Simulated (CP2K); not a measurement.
Two runs for the C K edge of 2-methoxypyridine. Run A: CP2K XAS_TDP, all-electron GAPW, PBEh(45%), aug-cc-pVDZ, TDA, no relativity. Run B differs in one setting.

First lines with a strength over 0.0015. A:

```
                     atom  energy (eV)  states  strength, one atom
 C1 (bonded to O and 3 H)       284.97       1              0.0403
                                285.30       1              0.0015
                                285.67       1              0.0047
                                285.97       1              0.0226
                                286.11       1              0.0167
C3 (bonded to C, N and O)       283.48       1              0.0652
                                287.71       1              0.0074
                                287.83       1              0.0029
                                287.94       1              0.0053
                                289.09       1              0.0025
 C4 (bonded to 2 C and H)       281.37       1              0.0448
                                283.28       1              0.0023
                                284.41       1              0.0097
                                285.33       1              0.0039
                                285.87       1              0.0029
 C5 (bonded to 2 C and H)       281.25       1              0.0556
                                284.62       1              0.0117
                                285.87       1              0.0017
                                286.33       1              0.0026
                                286.99       1              0.0022
 C6 (bonded to 2 C and H)       281.71       1              0.0499
                                284.13       1              0.0108
                                285.33       1              0.0018
                                285.76       1              0.0025
                                285.94       1              0.0023
C7 (bonded to C, N and H)       281.74       1              0.0567
                                285.24       1              0.0111
                                286.19       1              0.0030
                                286.69       1              0.0022
                                287.66       1              0.0055
```

B:

```
                     atom  energy (eV)  states  strength, one atom
 C1 (bonded to O and 3 H)       291.57       1              0.0394
                                292.27       1              0.0046
                                292.57       1              0.0221
                                292.72       1              0.0164
                                293.08       1              0.0025
C3 (bonded to C, N and O)       289.08       1              0.0639
                                293.32       1              0.0072
                                293.43       1              0.0029
                                293.54       1              0.0052
                                294.70       1              0.0024
 C4 (bonded to 2 C and H)       287.11       1              0.0439
                                289.03       1              0.0023
                                290.16       1              0.0095
                                291.07       1              0.0038
                                291.62       1              0.0029
 C5 (bonded to 2 C and H)       287.10       1              0.0544
                                290.47       1              0.0114
                                291.72       1              0.0016
                                292.18       1              0.0025
                                292.83       1              0.0022
 C6 (bonded to 2 C and H)       287.49       1              0.0489
                                289.90       1              0.0105
                                291.10       1              0.0017
                                291.53       1              0.0025
                                291.72       1              0.0023
C7 (bonded to C, N and H)       287.46       1              0.0556
                                290.96       1              0.0109
                                291.90       1              0.0029
                                292.41       1              0.0021
                                293.38       1              0.0054
```

Question: Which was it: the functional, GW2X switched on, the basis, scalar relativity switched on?

GW2X switched on. GW2X shifts an atom's lines together and keeps their spacings. Against PBEh(45%) in aug-cc-pVDZ, the leading lines move by +6.60 eV (C1, to 291.57), +5.60 eV (C3, to 289.08), +5.74 eV (C4, to 287.11), +5.85 eV (C5, to 287.10), +5.78 eV (C6, to 287.49) and +5.72 eV (C7, to 287.46). The next line of C1 over the strength cut lies 0.70 eV higher, against 0.33.

Wall times of the underlying runs (CP2K, core-level spectrum, PBEh(45%), all-electron, C6H7NO, 15 atoms, basis aug-cc-pVDZ): 2 runs, 64 s to 2.5 min each, on 2 threads of Arm Neoverse V2, shared host.

[Banner, clock and machine lines of the logs are left out without a mark of their own.]

[Logs are printed without paths, hosts, clocks, repeated set-up lines and the standing remarks that a program may print on its own settings, such as how far it seeks lower states.]

[Hosts, paths, dates, database ids (printed as entryN), source tags and the programs' standing remarks are cut or masked in the printed files.]
